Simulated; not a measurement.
# Calculated records

```
! title: ZrPbSe3 (model cell, started as cubic perovskite with Zr in the octahedra): relaxing the cell for a phonon run
! method: DFT LDA, scalar-relativistic, plane waves, PAW; PAW set soft_1
! program: unnamed code
! settings of one run: cutoff 420 eV, 8×8×8 k-mesh, Methfessel-Paxton occupations, smearing width 0.2 eV, PAW set soft 1
! cost: 4 runs, 44 s in all on 4 threads of Arm Neoverse V1, shared host (the runs of this entry)
! notes: The structure was built from a prototype and need not be the compound’s stable phase. Spin-orbit coupling is left out, which can matter for the heavy elements here. The PAW files were made for PBE and serve the other functionals too. The starting cell was built on a prototype and not taken from a measurement, so the phase need not exist.
! space group after relaxation (within 0.01 Å): Pm-3m
! lattice constant a: 5.116 Å
! lattice constant b: 5.116 Å
! lattice constant c: 5.116 Å
! volume per atom: 26.8 Å³
CELL_PARAMETERS angstrom
5.11632 0.00000 0.00000
0.00000 5.11632 0.00000
0.00000 0.00000 5.11632
ATOMIC_POSITIONS crystal
Pb 0.00000 0.00000 0.00000
Zr 0.50000 0.50000 0.50000
Se 0.50000 0.50000 0.00000
Se 0.50000 0.00000 0.50000
Se 0.00000 0.50000 0.50000
```

[Logs are printed without paths, hosts, clocks, repeated set-up lines and the standing remarks that a program may print on its own settings, such as how far it seeks lower states.]

[Hosts, paths, dates, database ids (printed as entryN), source tags and the programs' standing remarks are cut or masked in the printed files.]
